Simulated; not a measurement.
# TeMoS monolayer, Janus: modes against uniaxial strain along the armchair direction, normal to a, with the width clamped, part 2 of 2

Wanted: the shifts of the zone-centre modes of TeMoS monolayer, Janus with strain.

DFT PBEsol, scalar-relativistic, plane waves, PAW; PAW set soft_1.

So far, highest optical mode at the zone centre (no LO-TO term) (cm⁻¹): step 5 (modes at rest) 417.

## (7) Modes of this member: uniaxial strain of +5 % along the armchair direction, normal to a, with the width clamped

The zone-centre modes follow for uniaxial strain of +5 % along the armchair direction, normal to a, with the width clamped.

The input, input.yaml:

```yaml
crystal:
  lattice:
    - [3.3143230745, 0.0, 0.0]
    - [-1.6571615372, 3.0138023778, 0.0]
    - [0.0, 0.0, 30.4]
  atoms:
    - { symbol: Mo, position: [0.3354073148, 0.6708146295, 0.3324986786] }
    - { symbol: S, position: [0.6655260645, 0.3310521291, 0.3798502669] }
    - { symbol: Te, position: [0.6657332874, 0.3314665747, 0.2712036863] }
  periodic: [true, true, false]
kpoints:
  mp_grid: { grid: [9, 9, 1] }
hamiltonian:
  xc: pbesol
  pseudopotentials: { kind: paw, paw: { folder: soft_1 }, xc_functional: pbe }
scf:
  occupations: { method: fixed }
output:
  eigenvalues: true
phonons:
  method: dfpt
```

The run is started by

```bash
$ dft run input.yaml --threads 4 --pin off --max-ram 16384MiB --backend cpu --events-out ev --progress --plain --runs-dir out
```

Numbers of over 12 decimals in the logs are rounded to 6 here.

The program printed:

```text
zone centre: on kpoints.mp_grid the ground state, and the responses unless they are solved on pairs of k-points, stand on 25 of the mesh's 81 k-points, reduced under 2 symmetry operations, with k and −k counted as one. Each operation leaves every solved displacement unchanged or reverses it
[...]
Crystal: 3 atoms, lattice volume = 303.657 Å³
Basis set: ecut = 420 eV, 5959 PW (Γ), exchange–correlation on 48×48×432 points (8 copies of the dense FFT grid, shifted against one another)
Bands: 22, of which v1, the nominal top of the filled ones, is band 18 counted from 1 (17 counted from 0)
Symmetry: 2 space group operations
k-points: 25 of 81 (time reversal used)
[...]
SCF iter   1: F=—  HF=-12686.773067 eV  |F-HF|=—  |Δ(HF+E_count)|=         —  Δρ=3.18e-2  dr2=5.36e0  ethr=3.10e-3  ⟨swp⟩=7.9  Hψ=3385  notcnv=0  defer=45
[...]
SCF iter  15: F=-12685.557627 eV  HF=-12685.557627 eV  |F-HF|=2.00e-11  |Δ(HF+E_count)|=  4.55e-11  Δρ=7.73e-8  dr2=4.76e-11  ethr=1.00e-12  ⟨swp⟩=19.2  Hψ=6294  notcnv=0
SCF 1 converged in 15 iterations: F = -12685.557627 eV  dr2 = 4.76e-11
[...]
SCF converged after 15 iterations
Free energy (F): -12685.557627 eV
[...]
Internal energy: -12685.557627 eV  (E = F + TS)
E sigma→0 (E₀):  -12685.557627 eV
Fermi energy:    -5.076120 eV
[...]
--- Band table (eV; the first three rows and the last of 25) ---
  k-point 0: bands = [... 14 lower, -7.5866, -6.5822, -6.2278, -5.0761, -2.9117, -2.6376 (-2.6376°), -2.0765, -1.5444]
  k-point 1: bands = [... 14 lower, -7.6261, -6.7270, -6.3403, -5.2251, -3.0920, -2.8759, -2.5522, -1.7375]
  k-point 2: bands = [... 14 lower, -7.8327, -7.0072, -6.4077, -5.7494, -3.8507, -2.8169, -2.7978, -1.7116]
  k-point 24: bands = [... 14 lower, -8.5101, -7.7356, -6.8008, -5.9731, -4.0136, -3.3138, -2.7975, -1.5633]
  ° read free of the cell's end (the report's vacuum.weakly_bound_levels)
[...]
ASR residual: 1.675e-4 → 0.000e0 eV/Å²; symmetrization residual: 1.388e-5 eV/Å²
  ASR residual per site (eV/Å²): 1.68e-4 2.15e-5 3.99e-5
  Γ frequencies (cm⁻¹): 0.00 0.00 0.00 159.29 162.16 231.73 318.19 330.25 404.30
[...]
```

Elapsed: 26 s, on 4 threads of Intel Xeon 6975P-C (Granite Rapids), shared host; peak memory 1.1 GiB; 96 s of CPU time.

This step gave:

```
sum-rule residual before enforcement                    : 1.68e-4 eV/Å²
point group                                             : m
highest optical mode at the zone centre (no LO-TO term) : 404.3 cm⁻¹
lowest optical zone-centre mode                         : 159.3 cm⁻¹
```

Without the LO-TO term. Patterns of degenerate modes are one choice out of their space. The modes at Γ (shares of kinetic energy by element, %):

```csv
mode,frequency (cm⁻¹),symmetry,Mo %,S %,Te %
1,0.0,acoustic,38,13,50
2,0.0,acoustic,38,13,50
3,0.0,acoustic,38,13,50
4,159.3,A',27,25,49
5,162.2,A'',27,25,49
6,231.7,A',32,18,50
7,318.2,A',36,62,2
8,330.2,A'',36,63,2
9,404.3,A',30,70,0
```

The lowest optical mode is real, 159 cm⁻¹, and the highest lies at 404.3 cm⁻¹.

Between step 5 and this run (strain 5 %) the value for the highest optical mode at the zone centre (no LO-TO term) moves from 417 cm⁻¹ to 404 cm⁻¹ (-3 %).

## (8) A member of the series: uniaxial strain of -3 % along the armchair direction, normal to a, with the width clamped

The cell takes a uniaxial strain of -3 % along the armchair direction, normal to a, with the width clamped. The cell is held, and the atoms relax in it.

input.yaml, the sections that differ from step 7:

```yaml
crystal:
  lattice:
    - [3.3143230745, 0.0, 0.0]
    - [-1.6571615372, 2.7841793395, 0.0]
    - [0.0, 0.0, 30.4]
  atoms:
    - { symbol: Mo, position: [0.3323149259, 0.6646298517, 0.3325835578] }
    - { symbol: S, position: [0.6672576233, 0.3345152466, 0.3812691874] }
    - { symbol: Te, position: [0.6670941175, 0.3341882349, 0.2696998865] }
  periodic: [true, true, false]
scf:
  occupations: { method: gaussian, width: 0.02 }
output:
  forces: true
  stress: true
  eigenvalues: true
relax:
  adjacent_minimum: "off"
  f_tol: 0.001
  max_steps: 60
# kpoints, hamiltonian: as in step 7
# phonons: removed
```

The program printed:

```text
[...]
Crystal: 3 atoms, lattice volume = 280.521 Å³
Basis set: ecut = 420 eV, 5597 PW (Γ), exchange–correlation on 48×48×432 points (8 copies of the dense FFT grid, shifted against one another)
Bands: 22, of which v1, the nominal top of the filled ones, is band 18 counted from 1 (17 counted from 0)
Symmetry: 2 space group operations
[...]
F+E_penalty+E_count = -12685.60048124 eV   max|allowed force component| = 2.633e-4 eV/Å
  cell:  # Å, volume = 280.5212 Å³
    - [3.3143230745, -2.9760354729413687e-11, 0.0]
    - [-1.657161537225, 2.784179, 0.0]
    - [0.0, 0.0, 30.4]
  atoms:
    - { symbol: Mo, position: [0.331764, 0.663527, 0.332602] }
    - { symbol: S, position: [0.667590, 0.335180, 0.381472] }
    - { symbol: Te, position: [0.667313, 0.334627, 0.269479] }
[key lines of the parts left out:]
SCF converged after 2 iterations
Free energy (F): -12685.600481 eV
Fermi energy:    -4.635659 eV
P = ½ c Tr σ = 2.3327 N/m
```

Elapsed: 11 s, on 4 threads; peak memory 0.7 GiB; 40 s of CPU time.

Relaxation path:

```csv
step,energy less that of the first step (eV),largest force component (eV/Å)
1,0.0000,0.1048
2,0.0016,0.2317
3,-0.0009,0.0137
4,-0.0009,0.0003
5,-0.0009,0.0003
```

Relaxation step 2 was tried and not accepted.

Forces are held to the 2 operations that the run works with; a distortion that breaks them can't arise in this run.

Final coordinates:

```cif
data_structure
_symmetry_space_group_name_H-M 'P 1'
_symmetry_Int_Tables_number 1
_cell_length_a 3.3143
_cell_length_b 3.2400
_cell_length_c 30.4000
_cell_angle_alpha 90.000
_cell_angle_beta 90.000
_cell_angle_gamma 120.761
_cell_volume 280.52
loop_
_atom_site_label
_atom_site_type_symbol
_atom_site_fract_x
_atom_site_fract_y
_atom_site_fract_z
_atom_site_occupancy
Mo1 Mo 0.33176 0.66353 0.33260 1
S2 S 0.66759 0.33518 0.38147 1
Te3 Te 0.66731 0.33463 0.26948 1
```

Numbers from this step:

| Quantity | Value |
| --- | --- |
| gap on the k-mesh | 1.305 eV |
| area per atom | 3.076 Å² |

The largest force component left is 0.26 meV/Å.

## (9) Modes of this member: uniaxial strain of -3 % along the armchair direction, normal to a, with the width clamped

The zone-centre modes follow for uniaxial strain of -3 % along the armchair direction, normal to a, with the width clamped.

input.yaml, the sections that differ from step 8:

```yaml
crystal:
  lattice:
    - [3.3143230745, 0.0, 0.0]
    - [-1.6571615372, 2.7841793395, 0.0]
    - [0.0, 0.0, 30.4]
  atoms:
    - { symbol: Mo, position: [0.3317635263, 0.6635270526, 0.3326018504] }
    - { symbol: S, position: [0.6675898289, 0.3351796579, 0.3814720517] }
    - { symbol: Te, position: [0.6673133114, 0.3346266228, 0.2694787297] }
  periodic: [true, true, false]
scf:
  occupations: { method: fixed }
output:
  eigenvalues: true
phonons:
  method: dfpt
# kpoints, hamiltonian: as in step 8
# relax: removed
```

The program printed:

```text
[...]
Crystal: 3 atoms, lattice volume = 280.521 Å³
Basis set: ecut = 420 eV, 5597 PW (Γ), exchange–correlation on 48×48×432 points (8 copies of the dense FFT grid, shifted against one another)
Bands: 22, of which v1, the nominal top of the filled ones, is band 18 counted from 1 (17 counted from 0)
Symmetry: 2 space group operations
k-points: 25 of 81 (time reversal used)
[...]
k-point 2: bands = [... 14 lower, -7.8735, -6.8858, -6.3636, -5.6856, -3.5526, -2.8395, -2.4937, -1.5086]
  k-point 24: bands = [... 14 lower, -8.4948, -7.9032, -6.8758, -5.6959, -3.9192, -3.1750, -2.4407, -1.3561]
  ° read free of the cell's end (the report's vacuum.weakly_bound_levels)
[...]
ASR residual: 2.250e-4 → 0.000e0 eV/Å²; symmetrization residual: 1.446e-5 eV/Å²
  ASR residual per site (eV/Å²): 2.25e-4 5.33e-5 1.09e-4
  Γ frequencies (cm⁻¹): 0.00 0.00 0.00 161.42 162.42 231.52 339.41 345.16 424.27
[...]
[key lines of the parts left out:]
SCF converged after 14 iterations
Free energy (F): -12685.600481 eV
Fermi energy:    -5.288120 eV
```

Run time: 24 s. Hardware: 4 threads; peak memory 1.1 GiB; 89 s of CPU time.

Numbers from this step:

| Property | Result |
| --- | --- |
| sum-rule residual before enforcement | 2.25e-4 eV/Å² |
| highest optical mode at the zone centre (no LO-TO term) | 424.3 cm⁻¹ |
| lowest optical zone-centre mode | 161.4 cm⁻¹ |

Without the LO-TO term. Patterns of degenerate modes are one choice out of their space. The modes at Γ (shares of kinetic energy by element, %):

```csv
mode,frequency (cm⁻¹),symmetry,Mo %,S %,Te %
1,0.0,acoustic,38,13,50
2,0.0,acoustic,38,13,50
3,0.0,acoustic,38,13,50
4,161.4,A'',27,24,49
5,162.4,A',27,24,49
6,231.5,A',32,18,50
7,339.4,A'',35,64,1
8,345.2,A',35,63,1
9,424.3,A',30,69,0
```

The lowest optical mode is real, 161 cm⁻¹, and the highest lies at 424.3 cm⁻¹.

## (10) The series together

The members are set side by side, also those not shown above.

Energies are extrapolated to zero smearing, and E0 is that at rest; the cell is clamped and the atoms are relaxed. State of the crystal along the series:

```csv
strain (%),E - E0 (meV/atom),gap on mesh (eV)
-3,11.05,1.305
-2,4.79,1.291
-1,1.169,1.266
0,0,1.174
1,1.115,1.077
2,4.352,0.9826
3,9.564,0.891
4,16.6,0.8024
5,25.33,0.717
```

Optical modes are counted from below at rest and tracked from member to member by their patterns, and modes that stay within 0.3 cm⁻¹ of each other stand once; labels, where given, are those at rest, then, where named, those of the strained cell; the cell is clamped and the atoms are relaxed. Optical modes along the series:

```csv
strain (%),optical mode 1 E to A' single part (cm⁻¹),optical mode 2 E to A'' single part (cm⁻¹),optical mode 3 A1 to A' (cm⁻¹),optical mode 4 E to A' single part (cm⁻¹),optical mode 5 E to A'' single part (cm⁻¹),optical mode 6 A1 to A' (cm⁻¹)
-3,162.4,161.4,231.5,345.2,339.4,424.3
-2,162.4,161.7,231.7,342.6,338.7,421.8
-1,162.4,162,231.8,339.9,337.8,419.4
0,162.2,162.2,231.8,336.8,336.8,416.9
1,161.8,162.3,231.9,333.5,335.7,414.4
2,161.4,162.3,231.9,330,334.5,411.9
3,160.8,162.3,231.9,326.3,333.2,409.4
4,160.1,162.3,231.8,322.3,331.8,406.9
5,159.3,162.2,231.7,318.2,330.2,404.3
```

Value and slope at zero strain of a cubic (a lower polynomial where under five rows exist) through the rows within 2 % of rest. Slopes at rest:

```csv
mode,frequency (cm⁻¹),shift per percent of strain (cm⁻¹)
optical mode 1 E to A' single part,162.2,-0.26
optical mode 2 E to A'' single part,162.2,0.15
optical mode 3 A1 to A',231.8,0.06
optical mode 4 E to A' single part,336.8,-3.16
optical mode 5 E to A'' single part,336.8,-1.03
optical mode 6 A1 to A',416.9,-2.47
```

## (11) Results

```yaml
members: 9
highest_optical_mode_at_the_zone_centre_no_lo_to_term_at_rest: 416.9 cm⁻¹
optical_mode_3_a1_to_a_shift_per_percent: 0.06 cm⁻¹
optical_mode_4_e_to_a_single_part_shift_per_percent: -3.16 cm⁻¹
optical_mode_5_e_to_a_single_part_shift_per_percent: -1.03 cm⁻¹
optical_mode_6_a1_to_a_shift_per_percent: -2.47 cm⁻¹
```

In words: The strain lowers the symmetry: the level at 336.8 cm⁻¹ splits, into 318.2 and 330.2 cm⁻¹ at +5 %. Within 2 % of rest optical mode 1 E to A' single part bends away from a straight line, so a single slope holds only near rest. The fastest shift in the table of slopes is -3.2 cm⁻¹ for each percent (optical mode 4 E to A' single part). The width is clamped, so the contraction across the strain that a free sheet shows is left out. These are harmonic frequencies at zero temperature: anharmonic shifts, linewidths and thermal expansion are left out. Spin-orbit coupling is left out, which can matter for the heavy elements here. The starting cell was built on a prototype and not taken from a measurement. The PAW files were made for PBE; the program adapts parts of them to the functional of the run, but their partial waves stay those of PBE, an approximation that was not tested in this session. Only the zone centre was solved, so an instability at another wavevector cannot show here. In a sheet the LO-TO splitting vanishes at the zone centre, so no such term is missing here.

[Logs are printed without paths, hosts, clocks, repeated set-up lines and the standing remarks that a program may print on its own settings, such as how far it seeks lower states.]

[Hosts, paths, dates, database ids (printed as entryN), source tags and the programs' standing remarks are cut or masked in the printed files.]
